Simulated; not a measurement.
# CsPbCl3 (model cell, started as cubic perovskite with Pb in the octahedra): phonon inputs changed

Wanted: the effect of changed and faulty phonon settings on CsPbCl3 (model cell, started as cubic perovskite with Pb in the octahedra).

Method: DFT PBEsol, scalar-relativistic, plane waves, PAW.

## Step 1: The starting structure

It takes space group Pm-3m (No. 221, cubic). The conventional cell has a = 5.626 Å, b = 5.626 Å, c = 5.626 Å, α = 90.00°, β = 90.00°, γ = 90.00°. Nearest to Cs lie 12 Cl at 3.98 Å. Nearest to Pb lie 6 Cl at 2.81 Å. Nearest to Cl lie 2 Pb at 2.81 Å and 4 Cs at 3.98 Å. Farther neighbours and most contacts between anions are not listed.

Coordinates:

```cif
data_structure
_symmetry_space_group_name_H-M 'P 1'
_symmetry_Int_Tables_number 1
_cell_length_a 5.6255
_cell_length_b 5.6255
_cell_length_c 5.6255
_cell_angle_alpha 90.000
_cell_angle_beta 90.000
_cell_angle_gamma 90.000
_cell_volume 178.03
loop_
_atom_site_label
_atom_site_type_symbol
_atom_site_fract_x
_atom_site_fract_y
_atom_site_fract_z
_atom_site_occupancy
Cs1 Cs 0.00000 0.00000 0.00000 1
Pb2 Pb 0.50000 0.50000 0.50000 1
Cl3 Cl 0.50000 0.50000 0.00000 1
Cl4 Cl 0.50000 0.00000 0.50000 1
Cl5 Cl 0.00000 0.50000 0.50000 1
```

## Step 2: Phonons on a q mesh

The cell comes from relaxations at this level that are not shown. The mesh has a single point along some directions, so zone-edge points there are not solved. Linear response on a 1×1×1 q mesh gives force constants as far as a supercell of that size would.

Input file input.yaml:

```yaml
crystal:
  lattice:
    - [5.6255042697, 0.0, 0.0]
    - [0.0, 5.6255042697, 0.0]
    - [0.0, 0.0, 5.6255042697]
  atoms:
    - { symbol: Cs, position: [0.0, 0.0, 0.0] }
    - { symbol: Pb, position: [0.5, 0.5, 0.5] }
    - { symbol: Cl, position: [0.5, 0.5, 0.0] }
    - { symbol: Cl, position: [0.5, 0.0, 0.5] }
    - { symbol: Cl, position: [0.0, 0.5, 0.5] }
kpoints:
  mp_grid: { grid: [4, 4, 4] }
hamiltonian:
  xc: pbesol
scf:
  occupations: { method: fixed }
output:
  eigenvalues: true
phonons:
  method: dfpt
  dielectric: true
  rigid_motions: translations
  qmesh: [1, 1, 1]
  temperatures: { t_max: 1000, t_step: 50 }
  qpath:
    path:
      - [[0.0, 0.0, 0.0], [0.0, 0.5, 0.0], [0.5, 0.5, 0.0], [0.0, 0.0, 0.0], [0.5, 0.5, 0.5], [0.0, 0.5, 0.0]]
      - [[0.5, 0.5, 0.5], [0.5, 0.5, 0.0]]
    npoints: 10
```

Launch:

```console
dft run input.yaml --threads 8 --pin off --max-ram 14336MiB --backend cpu --events-out ev --progress --plain --runs-dir out
```

Numbers of over 12 decimals in the logs are rounded to 6 here.

Output:

```text
Engine: dft, x86_64-unknown-linux-gnu
Pseudopotentials: kind: paw
Pseudopotential: Cs, paw, valence charge 9, recommended cutoff 420 eV (normal), Cs.paw
Pseudopotential: Pb, paw, valence charge 14, recommended cutoff 420 eV (normal), Pb.paw
Pseudopotential: Cl, paw, valence charge 7, recommended cutoff 420 eV (normal), Cl.paw
Functional definition: PBEsol
  exchange = pbesol_x
  correlation = pbesol_c
Crystal: 5 atoms, lattice volume = 178.026 Å³
Basis set: ecut = 420 eV, 3431 PW (Γ), exchange–correlation on 80×80×80 points (8 copies of the dense FFT grid, shifted against one another)
Bands: 27, of which v1, the nominal top of the filled ones, is band 22 counted from 1 (21 counted from 0)
Symmetry: 48 space group operations
k-points: 30 of 64 (irreducible under 2 space group operations, time reversal used)
Non-local potential: Cs, projectors of the file, l = 0: 3, l = 1: 2, l = 2: 2, l = 3: 2
Non-local potential: Pb, projectors of the file, l = 0: 2, l = 1: 2, l = 2: 2, l = 3: 2
Non-local potential: Cl, projectors of the file, l = 0: 2, l = 1: 2, l = 2: 2
PAW form: soft (Blöchl's): semilocal exchange-correlation on the pseudo side does not see the compensation charge
PAW frozen core: Cs, regenerated for the run's functional, and the local potential with it (the file was generated under x = pbe(κ = 0.804, μ = 0.219515), c = pbe(β = 0.066725))
PAW frozen core: Pb, regenerated for the run's functional, and the local potential with it (the file was generated under x = pbe(κ = 0.804, μ = 0.219515), c = pbe(β = 0.066725))
PAW frozen core: Cl, regenerated for the run's functional, and the local potential with it (the file was generated under x = pbe(κ = 0.804, μ = 0.219515), c = pbe(β = 0.066725))
PAW one-centre angular grid: Cs, 194 points (default); XC on 64 Gauss nodes
PAW one-centre angular grid: Pb, 590 points (default); XC on 64 Gauss nodes
PAW one-centre angular grid: Cl, 110 points (default); XC on 64 Gauss nodes
Initial density: superposition of atomic densities (neutral atoms: chi_scale 0, normalization atom), corrected by the library's trained network
Initial wavefunctions: pseudopotential atomic-orbital guess
Functional: x = pbesol(κ = 0.804, μ = 0.123457), c = pbesol(β = 0.046)
SCF iter   1: F=—  HF=-20530.609105 eV  |F-HF|=—  |Δ(HF+E_count)|=         —  Δρ=2.90e-3  dr2=2.37e-2  ethr=1.77e-3  ⟨swp⟩=5.0  Hψ=3380  notcnv=0  defer=76
preconditioner: auto → Resta (q_TF=auto, 2.161 Å⁻¹)  ε∞=2.9  [insulator: Δε(μ)=1.788 eV  Ē_g=13.082 eV  n_scr=26 (ndim 8)  ℏωp=18.0 eV  f_vac=0.063  ε∞_Penn≈2.9]
SCF iter   2: F=—  HF=-20530.601579 eV  |F-HF|=—  |Δ(HF+E_count)|=   7.53e-3  Δρ=9.57e-4  dr2=1.87e-3  ethr=5.38e-5  ⟨swp⟩=2.2  Hψ=1431  notcnv=0  defer=89
SCF iter   3: F=—  HF=-20530.601324 eV  |F-HF|=—  |Δ(HF+E_count)|=   2.55e-4  Δρ=3.23e-4  dr2=1.52e-4  ethr=4.25e-6  ⟨swp⟩=2.1  Hψ=1455  notcnv=0  defer=88
SCF iter   4: F=—  HF=-20530.601382 eV  |F-HF|=—  |Δ(HF+E_count)|=   5.78e-5  Δρ=7.53e-5  dr2=1.20e-5  ethr=3.46e-7  ⟨swp⟩=2.3  Hψ=1389  notcnv=0  defer=84
SCF iter   5: F=—  HF=-20530.601394 eV  |F-HF|=—  |Δ(HF+E_count)|=   1.20e-5  Δρ=1.54e-5  dr2=4.36e-7  ethr=2.72e-8  ⟨swp⟩=2.1  Hψ=1205  notcnv=0  defer=54
SCF iter   6: F=—  HF=-20530.601397 eV  |F-HF|=—  |Δ(HF+E_count)|=   2.51e-6  Δρ=1.82e-6  dr2=9.62e-9  ethr=9.90e-10  ⟨swp⟩=2.0  Hψ=1434  notcnv=0  defer=41
SCF iter   7: F=—  HF=-20530.601397 eV  |F-HF|=—  |Δ(HF+E_count)|=   1.06e-8  Δρ=5.21e-7  dr2=5.87e-10  ethr=2.19e-11  ⟨swp⟩=2.0  Hψ=1394  notcnv=0  defer=41
SCF iter   8: F=-20530.601397 eV  HF=-20530.601397 eV  |F-HF|=2.91e-11  |Δ(HF+E_count)|=  4.22e-10  Δρ=8.00e-8  dr2=1.65e-11  ethr=1.00e-12  ⟨swp⟩=14.9  Hψ=5939  notcnv=0
SCF 1 converged in 8 iterations: F = -20530.601397 eV  dr2 = 1.65e-11
  greatest PAW one-centre occupation: 0.983 electrons in one spin orbital (limit 2), on the Pb atom at site 1 (counted from 0), in its partial waves of l = 2
DFPT response loops at Γ: preconditioner auto → Resta (q_TF=auto, 2.161 Å⁻¹)  ε∞=5.7 (no band partly filled); β = 1.00, the filter's whole step (`scf.mixing.beta` (0.50) is not read by the response loops at its default; to damp them type it under 1.00, their step now; it binds the ground state too); Broyden in place of MSR1
── the response to a field inside a basis, on 10×10×10 k-points: an SCF that follows is theirs, and a resumed run solves both again ──
Bands: 23, of which v1, the nominal top of the filled ones, is band 22 counted from 1 (21 counted from 0)
k-points: 35 of 1000
Initial density: handed on by an earlier stage of this run
Initial wavefunctions: pseudopotential atomic-orbital guess (no wavefunctions were taken with the density)
Eigensolver: Dense (35 Hₖ)
SCF iter   1: F=—  HF=-20530.614330 eV  |F-HF|=—  |Δ(HF+E_count)|=         —  Δρ=3.96e-4  dr2=2.68e-4  ethr=1.00e-1
preconditioner: auto → Resta (q_TF=auto, 2.161 Å⁻¹)  ε∞=3.3  [insulator: Δε(μ)=2.140 eV  Ē_g=11.808 eV  n_scr=26 (ndim 8)  ℏωp=18.0 eV  f_vac=0.062  ε∞_Penn≈3.3]
SCF iter   2: F=—  HF=-20530.614269 eV  |F-HF|=—  |Δ(HF+E_count)|=   6.09e-5  Δρ=1.85e-4  dr2=4.43e-5  ethr=6.10e-7
SCF iter   3: F=—  HF=-20530.614261 eV  |F-HF|=—  |Δ(HF+E_count)|=   8.50e-6  Δρ=4.00e-5  dr2=3.37e-6  ethr=1.01e-7
SCF iter   4: F=—  HF=-20530.614260 eV  |F-HF|=—  |Δ(HF+E_count)|=   5.60e-7  Δρ=6.68e-6  dr2=1.68e-7  ethr=7.65e-9
SCF iter   5: F=-20530.614260 eV  HF=-20530.614260 eV  |F-HF|=2.84e-10  |Δ(HF+E_count)|=  5.93e-10  Δρ=1.76e-6  dr2=1.20e-8  ethr=3.83e-10
SCF 1 converged in 5 iterations: F = -20530.614260 eV  dr2 = 1.20e-8
DFPT response loops at Γ: preconditioner auto → Resta (q_TF=auto, 2.161 Å⁻¹)  ε∞=5.3 (no band partly filled); β = 1.00, the filter's whole step (`scf.mixing.beta` (0.50) is not read by the response loops at its default; to damp them type it under 1.00, their step now; it binds the ground state too); Broyden in place of MSR1
WARN: field response: inside a basis, on 10×10×10 points, no mesh in reach settles it: take ε∞, Z* and everything formed from them with what they may err, as stated (eps_inf_uncertainty, zstar_uncertainty_e), and compare with field_mesh: kpoints on a denser kpoints.mp_grid
WARN: field response: ε∞ stands inside a basis, on 10×10×10 points; the force constants stand on the 4×4×4 k-mesh, whose period is 9.40 times the interband length at k = (-0.5000, -0.5000, -0.5000), direct gap 1.844 eV, under 14: take them and everything formed from them as unconverged, and compare with a denser kpoints.mp_grid
SCF converged after 8 iterations
Free energy (F): -20530.601397 eV
Harris-Foulkes:  -20530.601397 eV  (|F-HF|=2.91e-11)
Internal energy: -20530.601397 eV  (E = F + TS)
E sigma→0 (E₀):  -20530.601397 eV
Fermi energy:    3.857943 eV
--- Per-component energies (eV) ---
  E_band       = -241.672394
  E_kinetic    = 911.131693
  E_local      = -2682.404085  (includes V_loc(G=0)·N_el)
  E_nonlocal   = 470.214982
  E_hartree    = 1012.946141
  E_xc         = -710.300819
  E_vxc        = -623.443914  (∫ρ·V_xc dr)
  E_paw        = -17161.107439  (= ΣΔE_a)
  E_vpaw       = -343.063742  (= ΣTr[D̂ρ^β])
  E_aug_tail   = 0.000328  (compensation charges beyond the density's cutoff)
  E_ewald      = -2371.523770
  E_core_change = 0.441573  (= ΣΔE_core)
  E_smearing   = -0.000000  (= −TS)
  E_closure    = -0.000000  (closes the sum)
  Σ components = -20530.601397   (vs F -20530.601397, Δ=0.00e0)
--- Band table (eV; the first three rows and the last of 30) ---
  k-point 0: bands = [... 18 lower, 1.3058, 1.4097, 1.4097, 1.4097, 7.1207, 8.1366, 8.1366, 9.0196, ... 1 higher]
  k-point 1: bands = [... 18 lower, 1.2551, 1.3554, 1.3554, 1.4918, 7.6229, 8.4225, 8.5427, 8.6538, ... 1 higher]
  k-point 2: bands = [... 18 lower, 1.2036, 1.3015, 1.3015, 2.2045, 6.7922, 8.4966, 9.0517, 9.1072, ... 1 higher]
  k-point 29: bands = [... 18 lower, 1.7335, 1.7335, 1.7335, 3.8579, 5.7015, 5.7015, 5.7015, 8.8870, ... 1 higher]
--- Phonons (Γ-DFPT): 4 representative perturbations + reference, on 30 of 64 k-points (Σ response iterations 12) ---
  k mesh reduced under 2 symmetry operations, with k and −k counted as one. Each operation leaves every solved perturbation unchanged. A smaller set is not considered because the run solves the response to a homogeneous field
  ASR residual: 1.487e-4 → 0.000e0 eV/Å²; symmetrization residual: 1.421e-5 eV/Å²
  ASR residual per site (eV/Å²): 2.28e-5 1.49e-4 8.39e-5 8.39e-5 8.39e-5
  Γ frequencies (cm⁻¹): -26.35 -26.35 -26.35 -11.44 -11.44 -11.44 0.00 0.00 0.00 45.13 45.13 45.13 129.24 129.24 129.24
  ε∞ (high-frequency dielectric tensor):
        4.025301    -0.000000     0.000000
       -0.000000     4.025301     0.000000
        0.000000     0.000000     4.025301
  softest optical mode at Γ: -26.35 cm⁻¹; the repairs (sum rule, projections) moved no ω² at Γ by more than (1.51 cm⁻¹)²
  Born effective charges Z* (e; rows j = field, columns β = displacement):
    site 0:
         1.32167    0.00000    0.00000
        -0.00000    1.32167    0.00000
         0.00000    0.00000    1.32167
    site 1:
         3.95051   -0.00000    0.00000
        -0.00000    3.95051    0.00000
         0.00000    0.00000    3.95051
    site 2:
        -0.72478   -0.00000    0.00000
         0.00000   -0.72478    0.00000
         0.00000    0.00000   -3.82263
    site 3:
        -0.72478    0.00000    0.00000
        -0.00000   -3.82263    0.00000
         0.00000    0.00000   -0.72478
    site 4:
        -3.82263    0.00000    0.00000
         0.00000   -0.72478    0.00000
        -0.00000    0.00000   -0.72478
  Z* charge neutrality: 2.409e-3 e pre-enforcement
  solved inside a basis spanned on kpoints, on 10×10×10 k-points, which do not settle them: ε∞ is read to err by 3.8e-2, Z* by 4.9e-2 e (field_mesh: kpoints solves on kpoints); Z* is corrected for what the basis lacks
  optical modes at Γ without the LO–TO term, one row a degenerate level:
      ω (cm⁻¹)  modes    IR ((D/Å)²/amu)
        -26.35      3             2.6578
        -11.44      3             0.0000
         45.13      3             0.5609
        129.24      3            33.4847
  optical modes at Γ + LO–TO along q̂ = [1.0000, 0.0000, 0.0000]:
      ω (cm⁻¹)  modes    IR ((D/Å)²/amu)
        -26.35      2             1.7719
        -11.44      3             0.0000
         10.36      1             0.0768
         45.13      2             0.3739
         47.62      1             0.0308
        129.24      2            22.3231
        228.22      1            12.1269
  optical modes at Γ + LO–TO along q̂ = [0.0000, 1.0000, 0.0000]:
      ω (cm⁻¹)  modes    IR ((D/Å)²/amu)
        -26.35      2             1.7719
        -11.44      3             0.0000
         10.36      1             0.0768
         45.13      2             0.3739
         47.62      1             0.0308
        129.24      2            22.3231
        228.22      1            12.1269
  optical modes at Γ + LO–TO along q̂ = [0.0000, 0.0000, 1.0000]:
      ω (cm⁻¹)  modes    IR ((D/Å)²/amu)
        -26.35      2             1.7719
        -11.44      3             0.0000
         10.36      1             0.0768
         45.13      2             0.3739
         47.62      1             0.0308
        129.24      2            22.3231
        228.22      1            12.1269
--- Phonons (arbitrary-q DFPT): 1 irreducible q on the 1×1×1 mesh ---
  q = [0.0000, 0.0000, 0.0000] (star 1, of the zone-centre solve; hermiticity 1.14e-5, symmetrization 6.01e-6): -26.35 -26.35 -26.35 -11.44 -11.44 -11.44 -0.00 -0.00 0.00 45.13 45.13 45.13 129.24 129.24 129.24
  sum rule: each row above includes the acoustic sum rule's correction from the zone centre's row sums; it moved no ω² by more than (0.80 cm⁻¹)²
  mesh force constants: q→R imaginary residual 0.00e0; ASR residual 1.487e-4 → 0.000e0 eV/Å²; symmetrization residual 2.665e-15 eV/Å²
  interpolated dispersion: 63 rows × 15 modes
  density of states and harmonic sums: on the 11×11×11 q-mesh, interpolated from the force constants of a 1×1×1 supercell (with the dipole–dipole term)
  largest difference from the sums on the solved wave vectors: F 7.53e-1 eV, S 9.70e-4 and C_V 2.16e-4 eV/K
  zero-point energy: 0.041191 eV/cell   skipped modes (ω ≤ 0): 364, of them read as no rigid motion or as one in doubt: 361 (6.488e0 modes/cell left out, lowest -89.70 cm⁻¹)   left out of the sums: 4.33e-1 of the cell's modes: C_V's classical limit lies that fraction below 3 k_B per atom; for a crystal, a wire or a layer, F and S can be off by more, and a phonons.interpolated_qmesh denser along its periods is the remedy for the sampling
```

It took 2 min on 8 threads of AMD EPYC 7R43, shared host; peak memory 1.2 GiB.

In the SCF lines HF is the Harris–Foulkes energy and dr2 the Hartree energy of the density residual, in eV; the loop may stop once dr2 is under the threshold and the program's other checks hold. Hψ counts applications of the Hamiltonian.

This step gave:

```yaml
gap_on_the_k_mesh: 1.844 eV
volume_per_atom: 35.61 Å³
sum_rule_residual_before_enforcement: 1.49e-4 eV/Å²
miss_of_the_charge_sum_rule: 0.002409 e
estimated_error_of_the_dielectric_tensor: 0.03831
estimated_error_of_the_born_charges: 0.04937 e
point_group: m-3m
highest_optical_mode_at_the_zone_centre_no_lo_to_term: 129.2 cm⁻¹
lowest_optical_zone_centre_mode: -26.35 cm⁻¹
mean_high_frequency_dielectric_constant: 4.025
largest_born_charge_third_of_the_trace: 3.950 e
top_of_the_zone_centre_spectrum_with_the_field: 228.2 cm⁻¹
lowest_mode_on_the_q_mesh_acoustic_modes_at_gamma_apart: -26.35 cm⁻¹
highest_frequency_at_a_solved_wavevector_no_lo_to_term_at_gamma: 129.2 cm⁻¹
```

Frequencies (cm⁻¹) solved at each irreducible wavevector; negative means imaginary. Frequencies by wavevector, by row:

```csv
q in reciprocal lattice units,star,mode 1,mode 2,mode 3,mode 4,mode 13,mode 14,mode 15
0 0 0,1,-26.4,-26.4,-26.4,-11.4,129.2,129.2,129.2
```

Symmetry leaves 1 wavevectors to solve. The lowest mode among them, the acoustic zeros apart, lies at Γ and is imaginary, 26.4i cm⁻¹, so the energy falls along it.

The log warns of the k mesh: “the force constants stand on the 4×4×4 k-mesh, whose period is 9.40 times the interband length at k = (-0.5000, -0.5000, -0.5000), direct gap 1.844 eV, under 14: take them and everything formed from them as unconverged”.

(Part 1 of 2 ends here.)

[Logs are printed without paths, hosts, clocks, repeated set-up lines and the standing remarks that a program may print on its own settings, such as how far it seeks lower states.]

[Hosts, paths, dates, database ids (printed as entryN), source tags and the programs' standing remarks are cut or masked in the printed files.]
